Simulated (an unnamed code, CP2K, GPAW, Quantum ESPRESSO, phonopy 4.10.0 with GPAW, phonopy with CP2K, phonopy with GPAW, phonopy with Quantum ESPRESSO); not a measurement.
# NaSbSe3 (Pm-3m): zone-centre modes from displaced atoms, part 2 of 3

Aim: the zone-centre modes of NaSbSe3 (Pm-3m) from the forces on displaced atoms, in more than one program.

Quantum ESPRESSO 7.5; DFT LDA, plane waves, GBRV ultrasoft pseudopotentials (first level; the others are named where they enter).

So far, highest optical zone-centre mode (no LO-TO term) (cm⁻¹): step 5 (force constants by phonopy, Quantum ESPRESSO LDA (own cell)) 157.

The structure was built from a prototype and need not be the compound's stable phase.

## 7. Forces on displaced atoms, GPAW LDA (own cell)

Level of this step: DFT LDA, scalar-relativistic, plane waves, GPAW PAW setups (GPAW).

File forces.py:

```python
import os
import numpy as np
from ase.io import read, write
from gpaw import GPAW, PW, FermiDirac
from glob import glob
from ase.parallel import parprint, world

def calculator(label):
    return GPAW(mode=PW(650), xc='LDA', kpts={'size': (8, 8, 8), 'gamma': True}, occupations=FermiDirac(0.1),
                convergence={'forces': 1e-4, 'density': 1e-7}, maxiter=200, txt=label + '.txt')

forces = []
for name in sorted(glob('POSCAR-*')):
    atoms = read(name, format='vasp')
    atoms.calc = calculator(name.replace('POSCAR', 'disp'))
    forces.append(atoms.get_forces())
    parprint(name, 'energy', round(atoms.get_potential_energy(), 6), 'eV  largest force', round(float(abs(forces[-1]).max()), 5), 'eV/A', flush=True)
if world.rank == 0:
    np.save('forces.npy', np.array(forces))
```

File POSCAR:

```
Na Sb Se
 1.0000000000000000
     5.2517323999999990    0.0000000000000000    0.0000000000000000
     0.0000000000000000    5.2517323999999990    0.0000000000000000
     0.0000000000000000    0.0000000000000000    5.2517323999999990
 Na  Sb  Se 
   1   1   3
Direct
  0.0000000000000000  0.0000000000000000  0.0000000000000000
  0.4999999999999999  0.4999999999999999  0.4999999999999999
  0.4999999999999999  0.4999999999999999  0.0000000000000000
  0.4999999999999999  0.0000000000000000  0.4999999999999999
  0.0000000000000000  0.4999999999999999  0.4999999999999999
```

File displace.py:

```python
import phonopy
from phonopy.interface.calculator import read_crystal_structure, write_supercells_with_displacements

cell, info = read_crystal_structure('POSCAR', interface_mode='vasp')
ph = phonopy.Phonopy(cell, supercell_matrix=[1, 1, 1], primitive_matrix='P')
ph.generate_displacements(distance=0.02)
write_supercells_with_displacements('vasp', ph.supercell, ph.supercells_with_displacements)
ph.save('phonopy_disp.yaml')
print(len(ph.supercells_with_displacements), 'displaced supercells of', len(ph.supercell), 'atoms')
```

On the command line:

```sh
> python displace.py
> mpirun -n 4 gpaw python forces.py
```

What it wrote:

```text
POSCAR-001 energy -19.315938 eV  largest force 0.00661 eV/A
POSCAR-002 energy -19.315515 eV  largest force 0.07976 eV/A
POSCAR-003 energy -19.315473 eV  largest force 0.07091 eV/A
```

Numbers from this step:

| Property | Result |
| --- | --- |
| net force left over, by displaced cell | 1.00e-5, 0, 0 eV/Å |

The largest force components lie between 0.0066 and 0.080 eV/Å. The forces are taken at 650 eV, well under the cutoff of the relaxation, so they carry a larger basis error.

## 8. Force constants by phonopy, GPAW LDA (own cell)

File phonons.py:

```python
import numpy as np
import phonopy

ph = phonopy.load('phonopy_disp.yaml', produce_fc=False, is_nac=False)
f = np.load('forces.npy')
ph.forces = f - f.mean(axis=1, keepdims=True)
ph.produce_force_constants()
ph.symmetrize_force_constants()
ph.run_qpoints([[0, 0, 0]])
print('THz', np.round(ph.qpoints.frequencies[0], 3))
ph.set_irreps([0, 0, 0], degeneracy_tolerance=0.05)
ph.show_irreps()
```

On the command line:

```sh
> python phonons.py
```

What it wrote:

```text
THz [-2.658 -2.658 -2.658 -1.734 -1.734 -1.734 -1.474 -1.474 -1.474 -0.
 -0.     0.     4.662  4.662  4.662]

-------------------------------
  Irreducible representations
-------------------------------
q-point: [0. 0. 0.]
Point group: m-3m
Point group at q-point: m-3m

Original rotation matrices:

     1         2         3         4         5         6
 --------  --------  --------  --------  --------  --------
  1  0  0  -1  0  0   0 -1  0   0  1  0  -1  0  0   1  0  0
  0  1  0   0 -1  0   1  0  0  -1  0  0   0 -1  0   0  1  0
  0  0  1   0  0 -1   0  0  1   0  0 -1   0  0  1   0  0 -1

     7         8         9        10        11        12
 --------  --------  --------  --------  --------  --------
  0  1  0   0 -1  0   1  0  0  -1  0  0   0 -1  0   0  1  0
 -1  0  0   1  0  0   0 -1  0   0  1  0  -1  0  0   1  0  0
  0  0  1   0  0 -1   0  0 -1   0  0  1   0  0 -1   0  0  1

    13        14        15        16        17        18
 --------  --------  --------  --------  --------  --------
 -1  0  0   1  0  0   0  1  0   0 -1  0   0  0  1   0  0 -1
  0  1  0   0 -1  0   1  0  0  -1  0  0   1  0  0  -1  0  0
  0  0 -1   0  0  1   0  0 -1   0  0  1   0  1  0   0 -1  0

    19        20        21        22        23        24
 --------  --------  --------  --------  --------  --------
  0  0  1   0  0 -1   0  0  1   0  0 -1   0  0  1   0  0 -1
  0 -1  0   0  1  0  -1  0  0   1  0  0   0  1  0   0 -1  0
  1  0  0  -1  0  0   0 -1  0   0  1  0  -1  0  0   1  0  0

    25        26        27        28        29        30
 --------  --------  --------  --------  --------  --------
  0  0 -1   0  0  1   0  0 -1   0  0  1   0  0 -1   0  0  1
  1  0  0  -1  0  0   0 -1  0   0  1  0  -1  0  0   1  0  0
  0 -1  0   0  1  0  -1  0  0   1  0  0   0  1  0   0 -1  0

    31        32        33        34        35        36
 --------  --------  --------  --------  --------  --------
  0  0 -1   0  0  1   0  1  0   0 -1  0   1  0  0  -1  0  0
[...]
37        38        39        40        41        42
 --------  --------  --------  --------  --------  --------
[...]
43        44        45        46        47        48
 --------  --------  --------  --------  --------  --------
[...]
Transformation matrix:

 1.000  0.000  0.000
 0.000  1.000  0.000
 0.000  0.000  1.000

Rotation matrices after transformation matrix:

     E         i        C4        S4       C4^2       sgh
 --------  --------  --------  --------  --------  --------
[...]
C4        S4       C4^2       sgh       C2        sgd
 --------  --------  --------  --------  --------  --------
[...]
C4^2       sgh       C2        sgd       C3        S6
 --------  --------  --------  --------  --------  --------
[...]
C2        sgd       C3        S6        C4        S4
 --------  --------  --------  --------  --------  --------
[...]
C3        S6        C2        sgd       C3        S6
 --------  --------  --------  --------  --------  --------
[...]
C4        S4        C3        S6        C4        S4
 --------  --------  --------  --------  --------  --------
[...]
0  1  0   0 -1  0   0  0  1   0  0 -1   0  0  1   0  0 -1
  1  0  0  -1  0  0   1  0  0  -1  0  0   0 -1  0   0  1  0

    C3        S6        C2        sgd       C3        S6
 --------  --------  --------  --------  --------  --------
  0 -1  0   0  1  0  -1  0  0   1  0  0   0 -1  0   0  1  0
  0  0  1   0  0 -1   0  0  1   0  0 -1   0  0 -1   0  0  1
 -1  0  0   1  0  0   0  1  0   0 -1  0   1  0  0  -1  0  0

    C2        sgd       C3        S6        C4        S4
 --------  --------  --------  --------  --------  --------
 -1  0  0   1  0  0   0  1  0   0 -1  0   1  0  0  -1  0  0
  0  0 -1   0  0  1   0  0 -1   0  0  1   0  0 -1   0  0  1
  0 -1  0   0  1  0  -1  0  0   1  0  0   0  1  0   0 -1  0

Character table:

  1 (  -2.658): T1u
    ( 3,   0.0) ( 3, 180.0) ( 1,   0.0) ( 1, 180.0) ( 1, 180.0) ( 1,   0.0)
    ( 1,   0.0) ( 1, 180.0) ( 1, 180.0) ( 1,   0.0) ( 1, 180.0) ( 1,   0.0)
    ( 1, 180.0) ( 1,   0.0) ( 1, 180.0) ( 1,   0.0) ( 0,   0.0) ( 0,   0.0)
    ( 1, 180.0) ( 1,   0.0) ( 0,   0.0) ( 0,   0.0) ( 1,   0.0) ( 1, 180.0)
    ( 0,   0.0) ( 0,   0.0) ( 1, 180.0) ( 1,   0.0) ( 0,   0.0) ( 0,   0.0)
    ( 1,   0.0) ( 1, 180.0) ( 0,   0.0) ( 0,   0.0) ( 1,   0.0) ( 1, 180.0)
    ( 0,   0.0) ( 0,   0.0) ( 1, 180.0) ( 1,   0.0) ( 0,   0.0) ( 0,   0.0)
    ( 1, 180.0) ( 1,   0.0) ( 0,   0.0) ( 0,   0.0) ( 1,   0.0) ( 1, 180.0)

  4 (  -1.734): T2u
    ( 3,   0.0) ( 3, 180.0) ( 1, 180.0) ( 1,   0.0) ( 1, 180.0) ( 1,   0.0)
    ( 1, 180.0) ( 1,   0.0) ( 1, 180.0) ( 1,   0.0) ( 1,   0.0) ( 1, 180.0)
    ( 1, 180.0) ( 1,   0.0) ( 1,   0.0) ( 1, 180.0) ( 0,   0.0) ( 0,   0.0)
    ( 1,   0.0) ( 1, 180.0) ( 0,   0.0) ( 0,   0.0) ( 1, 180.0) ( 1,   0.0)
    ( 0,   0.0) ( 0,   0.0) ( 1,   0.0) ( 1, 180.0) ( 0,   0.0) ( 0,   0.0)
    ( 1, 180.0) ( 1,   0.0) ( 0,   0.0) ( 0,   0.0) ( 1, 180.0) ( 1,   0.0)
    ( 0,   0.0) ( 0,   0.0) ( 1,   0.0) ( 1, 180.0) ( 0,   0.0) ( 0,   0.0)
    ( 1,   0.0) ( 1, 180.0) ( 0,   0.0) ( 0,   0.0) ( 1, 180.0) ( 1,   0.0)

  7 (  -1.474): T1u
[...]
10 (  -0.000): T1u
[...]
13 (   4.662): T1u
    ( 3,   0.0) ( 3, 180.0) ( 1,   0.0) ( 1, 180.0) ( 1, 180.0) ( 1,   0.0)
    ( 1,   0.0) ( 1, 180.0) ( 1, 180.0) ( 1,   0.0) ( 1, 180.0) ( 1,   0.0)
    ( 1, 180.0) ( 1,   0.0) ( 1, 180.0) ( 1,   0.0) ( 0,   0.0) ( 0,   0.0)
    ( 1, 180.0) ( 1,   0.0) ( 0,   0.0) ( 0,   0.0) ( 1,   0.0) ( 1, 180.0)
    ( 0,   0.0) ( 0,   0.0) ( 1, 180.0) ( 1,   0.0) ( 0,   0.0) ( 0,   0.0)
    ( 1,   0.0) ( 1, 180.0) ( 0,   0.0) ( 0,   0.0) ( 1,   0.0) ( 1, 180.0)
    ( 0,   0.0) ( 0,   0.0) ( 1, 180.0) ( 1,   0.0) ( 0,   0.0) ( 0,   0.0)
    ( 1, 180.0) ( 1,   0.0) ( 0,   0.0) ( 0,   0.0) ( 1,   0.0) ( 1, 180.0)
```

Worked out from the results:

```yaml
highest_optical_zone_centre_mode_no_lo_to_term: 155.5 cm⁻¹
lowest_optical_zone_centre_mode: -88.68 cm⁻¹
```

No LO-TO term; unit eigenvectors of the mass-weighted matrix. The modes at Γ (shares of kinetic energy by element, %) (negative means imaginary):

| mode | frequency (cm⁻¹) | symmetry | Na % | Sb % | Se % |
| --- | --- | --- | --- | --- | --- |
| 1 | -88.7 | T1u | 30 | 19 | 51 |
| 2 | -88.7 | T1u | 30 | 19 | 51 |
| 3 | -88.7 | T1u | 30 | 19 | 51 |
| 4 | -57.8 | T2u | 0 | 0 | 100 |
| 5 | -57.8 | T2u | 0 | 0 | 100 |
| 6 | -57.8 | T2u | 0 | 0 | 100 |
| 7 | -49.2 | T1u | 64 | 24 | 12 |
| 8 | -49.2 | T1u | 64 | 24 | 12 |
| 9 | -49.2 | T1u | 64 | 24 | 12 |
| 10 | 0.0 | T1u | 6 | 32 | 62 |
| 11 | 0.0 | T1u | 6 | 32 | 62 |
| 12 | 0.0 | T1u | 6 | 32 | 62 |
| 13 | 155.5 | T1u | 0 | 25 | 75 |
| 14 | 155.5 | T1u | 0 | 25 | 75 |
| 15 | 155.5 | T1u | 0 | 25 | 75 |

The highest optical mode goes from 157.0 cm⁻¹ in the first level to 155.5 cm⁻¹, in a cell 0.7 % smaller.

## 9. Side by side: Quantum ESPRESSO LDA GBRV ultrasoft 45 (own cell) and GPAW LDA 650 (own cell)

Modes are matched by rank at each shared wavevector, so modes of unlike symmetry can be paired where their order differs.

Worked out from the results:

```
root-mean-square difference : 1.12 cm⁻¹
largest difference          : 1.5 cm⁻¹
```

Mode numbers are those of the first run; the acoustic modes at Γ are left out. Frequencies side by side, by row:

| q (reciprocal lattice) | mode | Quantum ESPRESSO LDA GBRV ultrasoft 45 (own cell) (cm⁻¹) | GPAW LDA 650 (own cell) (cm⁻¹) |
| --- | --- | --- | --- |
| 0 0 0 | 1 | -89.39 | -88.68 |
| 0 0 0 | 2 | -89.39 | -88.68 |
| 0 0 0 | 3 | -89.39 | -88.68 |
| 0 0 0 | 4 | -58.84 | -57.84 |
| 0 0 0 | 5 | -58.84 | -57.84 |
| 0 0 0 | 6 | -58.84 | -57.84 |
| 0 0 0 | 7 | -50.3 | -49.18 |
| 0 0 0 | 8 | -50.3 | -49.18 |
| 0 0 0 | 9 | -50.3 | -49.18 |
| 0 0 0 | 13 | 157 | 155.5 |
| 0 0 0 | 14 | 157 | 155.5 |
| 0 0 0 | 15 | 157 | 155.5 |

The largest difference on the solved modes is 1.50 cm⁻¹, 0.96 % of the first level's highest frequency.

## 10. Forces on displaced atoms, GPAW LDA szp(dzp)

Atomic orbitals (szp(dzp)) on a grid make a smaller and less complete basis than plane waves.

This step: DFT LDA, scalar-relativistic, numerical atomic orbitals (szp(dzp)), GPAW PAW setups (GPAW 26.7.0).

forces.py: that of step 7 with these lines changed.

```diff
@@ -3,3 +3,3 @@
 from ase.io import read, write
-from gpaw import GPAW, PW, FermiDirac
+from gpaw import GPAW, FermiDirac
 from glob import glob
@@ -8,4 +8,4 @@
 def calculator(label):
-    return GPAW(mode=PW(650), xc='LDA', kpts={'size': (8, 8, 8), 'gamma': True}, occupations=FermiDirac(0.1),
-                convergence={'forces': 1e-4, 'density': 1e-7}, maxiter=200, txt=label + '.txt')
+    return GPAW(mode='lcao', basis='szp(dzp)', h=0.14, xc='LDA', kpts={'size': (8, 8, 8), 'gamma': True},
+                occupations=FermiDirac(0.1), convergence={'density': 1e-7}, maxiter=200, txt=label + '.txt')
```

File POSCAR:

```
Na Sb Se
 1.0000000000000000
     5.2631616999999995    0.0000000000000000    0.0000000000000000
     0.0000000000000000    5.2631616999999995    0.0000000000000000
     0.0000000000000000    0.0000000000000000    5.2631616999999995
 Na  Sb  Se 
   1   1   3
Direct
  0.0000000000000000  0.0000000000000000  0.0000000000000000
  0.4999999999999999  0.4999999999999999  0.4999999999999999
  0.4999999999999999  0.4999999999999999  0.0000000000000000
  0.4999999999999999  0.0000000000000000  0.4999999999999999
  0.0000000000000000  0.4999999999999999  0.4999999999999999
```

displace.py is that of step 7.

On the command line:

```sh
> python displace.py
> mpirun -n 4 gpaw python forces.py
```

What it wrote:

```text
POSCAR-001 energy -17.153202 eV  largest force 0.0065 eV/A
POSCAR-002 energy -17.152595 eV  largest force 0.10779 eV/A
POSCAR-003 energy -17.152638 eV  largest force 0.09263 eV/A
```

Numbers from this step:

- net force left over, by displaced cell: 5.50e-4, 0.00612, 0.00282 eV/Å

The largest force components lie between 0.0065 and 0.11 eV/Å.

## 11. From forces to phonons, GPAW LDA szp(dzp)

phonons.py is that of step 8.

On the command line:

```sh
> python phonons.py
```

What it wrote:

```text
THz [-3.057 -3.057 -3.057 -2.239 -2.239 -2.239 -1.235 -1.235 -1.235  0.
  0.     0.     5.364  5.364  5.364]

-------------------------------
  Irreducible representations
-------------------------------
q-point: [0. 0. 0.]
Point group: m-3m
Point group at q-point: m-3m

Original rotation matrices:

     1         2         3         4         5         6
 --------  --------  --------  --------  --------  --------
  1  0  0  -1  0  0   0 -1  0   0  1  0  -1  0  0   1  0  0
  0  1  0   0 -1  0   1  0  0  -1  0  0   0 -1  0   0  1  0
  0  0  1   0  0 -1   0  0  1   0  0 -1   0  0  1   0  0 -1

     7         8         9        10        11        12
 --------  --------  --------  --------  --------  --------
[...]
13        14        15        16        17        18
 --------  --------  --------  --------  --------  --------
[...]
37        38        39        40        41        42
[...]
43        44        45        46        47        48
[...]
Transformation matrix:

 1.000  0.000  0.000
 0.000  1.000  0.000
[...]
C2        sgd       C3        S6        C4        S4
[...]
C3        S6        C2        sgd       C3        S6
[...]
C4        S4        C3        S6        C4        S4
[...]
C3        S6        C2        sgd       C3        S6
 --------  --------  --------  --------  --------  --------
[...]
C2        sgd       C3        S6        C4        S4
 --------  --------  --------  --------  --------  --------
[...]
0  0 -1   0  0  1   0  0 -1   0  0  1   0  0 -1   0  0  1
  0 -1  0   0  1  0  -1  0  0   1  0  0   0  1  0   0 -1  0

Character table:

  1 (  -3.057): T1u
    ( 3,   0.0) ( 3, 180.0) ( 1,   0.0) ( 1, 180.0) ( 1, 180.0) ( 1,   0.0)
    ( 1,   0.0) ( 1, 180.0) ( 1, 180.0) ( 1,   0.0) ( 1, 180.0) ( 1,   0.0)
    ( 1, 180.0) ( 1,   0.0) ( 1, 180.0) ( 1,   0.0) ( 0,   0.0) ( 0,   0.0)
[...]
4 (  -2.239): T2u
[...]
7 (  -1.235): T1u
[...]
10 (  -0.000): T1u
[...]
13 (   5.364): T1u
[...]
( 0,   0.0) ( 0,   0.0) ( 1, 180.0) ( 1,   0.0) ( 0,   0.0) ( 0,   0.0)
    ( 1, 180.0) ( 1,   0.0) ( 0,   0.0) ( 0,   0.0) ( 1,   0.0) ( 1, 180.0)
```

Numbers from this step:

* highest optical zone-centre mode (no LO-TO term): 178.9 cm⁻¹
* lowest optical zone-centre mode: -102.0 cm⁻¹

No LO-TO term; unit eigenvectors of the mass-weighted matrix. The modes at Γ (shares of kinetic energy by element, %) (negative means imaginary):

| mode | frequency (cm⁻¹) | symmetry | Na % | Sb % | Se % |
| --- | --- | --- | --- | --- | --- |
| 1 | -102.0 | T1u | 18 | 25 | 58 |
| 2 | -102.0 | T1u | 18 | 25 | 58 |
| 3 | -102.0 | T1u | 18 | 25 | 58 |
| 4 | -74.7 | T2u | 0 | 0 | 100 |
| 5 | -74.7 | T2u | 0 | 0 | 100 |
| 6 | -74.7 | T2u | 0 | 0 | 100 |
| 7 | -41.2 | T1u | 76 | 17 | 7 |
| 8 | -41.2 | T1u | 76 | 17 | 7 |
| 9 | -41.2 | T1u | 76 | 17 | 7 |
| 10 | 0.0 | T1u | 6 | 32 | 62 |
| 11 | 0.0 | T1u | 6 | 32 | 62 |
| 12 | 0.0 | T1u | 6 | 32 | 62 |
| 13 | 178.9 | T1u | 0 | 27 | 73 |
| 14 | 178.9 | T1u | 0 | 27 | 73 |
| 15 | 178.9 | T1u | 0 | 27 | 73 |

The highest optical mode goes from 157 cm⁻¹ in the first level to 179 cm⁻¹ in the same cell.

## 12. Side by side: Quantum ESPRESSO LDA GBRV ultrasoft 45 (own cell) and GPAW LDA szp(dzp)

Worked out from the results:

```
root-mean-square difference : 15.59 cm⁻¹
largest difference          : 21.89 cm⁻¹
```

Optical modes, paired by symmetry label. Frequencies side by side, by row:

| q (reciprocal lattice) | mode | Quantum ESPRESSO LDA GBRV ultrasoft 45 (own cell) (cm⁻¹) | GPAW LDA szp(dzp) (cm⁻¹) |
| --- | --- | --- | --- |
| 0 0 0 | 1 | -89.39 | -102 |
| 0 0 0 | 2 | -89.39 | -102 |
| 0 0 0 | 3 | -89.39 | -102 |
| 0 0 0 | 4 | -58.84 | -74.7 |
| 0 0 0 | 5 | -58.84 | -74.7 |
| 0 0 0 | 6 | -58.84 | -74.7 |
| 0 0 0 | 7 | -50.3 | -41.19 |
| 0 0 0 | 8 | -50.3 | -41.19 |
| 0 0 0 | 9 | -50.3 | -41.19 |
| 0 0 0 | 13 | 157 | 178.9 |
| 0 0 0 | 14 | 157 | 178.9 |
| 0 0 0 | 15 | 157 | 178.9 |

The largest difference on the solved modes is 21.9 cm⁻¹, 14 % of the first level's highest frequency, on a mode that goes from 157 to 179 cm⁻¹.

## 13. Displaced cells, CP2K GFN1-xTB

Extended tight binding keeps a minimal basis and fitted matrix elements, to save cost against DFT; its parameters were fitted to molecules.

This step: GFN1-xTB tight binding, periodic (CP2K 2026.2).

File forces.py:

```python
import os
import numpy as np
from ase.io import read, write
from ase.calculators.cp2k import CP2K
from glob import glob

INP = '''&FORCE_EVAL
 &DFT
  &QS
   METHOD xTB
   EPS_DEFAULT 1E-12
   &XTB
    GFN_TYPE 1
    DO_EWALD T
    CHECK_ATOMIC_CHARGES F
   &END
  &END
  &POISSON
   &EWALD
    EWALD_TYPE SPME
    ALPHA 1.0
    GMAX 75
   &END
  &END
  &KPOINTS
   SCHEME MONKHORST-PACK 8 8 8
   GAMMA_CENTERED T
  &END
  &SCF
   EPS_SCF 1E-6
   SCF_GUESS ATOMIC
   ADDED_MOS 10
   &DIAGONALIZATION
   &END
   &MIXING
    METHOD BROYDEN_MIXING
    ALPHA 0.2
    NBUFFER 10
   &END
   &SMEAR
    METHOD FERMI_DIRAC
    ELECTRONIC_TEMPERATURE 1160
   &END
  &END
 &END
&END'''

def calculator(label):
    return CP2K(command='mpirun -n 4 cp2k.psmp -s', label=label, xc=None, basis_set=None, basis_set_file=None, potential_file=None,
                pseudo_potential=None, cutoff=None, max_scf=200, poisson_solver=None, stress_tensor=False, print_level='MEDIUM', inp=INP)

forces = []
for name in sorted(glob('POSCAR-*')):
    atoms = read(name, format='vasp')
    atoms.calc = calculator(name.replace('POSCAR', 'disp'))
    forces.append(atoms.get_forces())
    print(name, 'energy', round(atoms.get_potential_energy(), 6), 'eV  largest force', round(float(abs(forces[-1]).max()), 5), 'eV/A', flush=True)
    atoms.calc.close()
np.save('forces.npy', np.array(forces))
```

POSCAR is that of step 10.

displace.py: that of step 10 with these lines changed.

```diff
@@ -5,3 +5,3 @@
 ph = phonopy.Phonopy(cell, supercell_matrix=[1, 1, 1], primitive_matrix='P')
-ph.generate_displacements(distance=0.02)
+ph.generate_displacements(distance=0.03)
 write_supercells_with_displacements('vasp', ph.supercell, ph.supercells_with_displacements)
```

On the command line:

```sh
> python displace.py
> python forces.py
```

What it wrote:

```text
POSCAR-001 energy -355.408994 eV  largest force 0.03206 eV/A
POSCAR-002 energy -355.40775 eV  largest force 0.08487 eV/A
POSCAR-003 energy -355.40761 eV  largest force 0.09916 eV/A
```

Worked out from the results:

```
net force left over, by displaced cell : 0, 0, 0 eV/Å
```

The largest force components lie between 0.032 and 0.099 eV/Å.

(Continued in part 3 of 3.)

[Host names and launcher messages were left out of these logs when they were recorded.]

[Logs are printed without paths, hosts, clocks, repeated set-up lines and the standing remarks that a program may print on its own settings, such as how far it seeks lower states.]

[Hosts, paths, dates, database ids (printed as entryN), source tags and the programs' standing remarks are cut or masked in the printed files.]
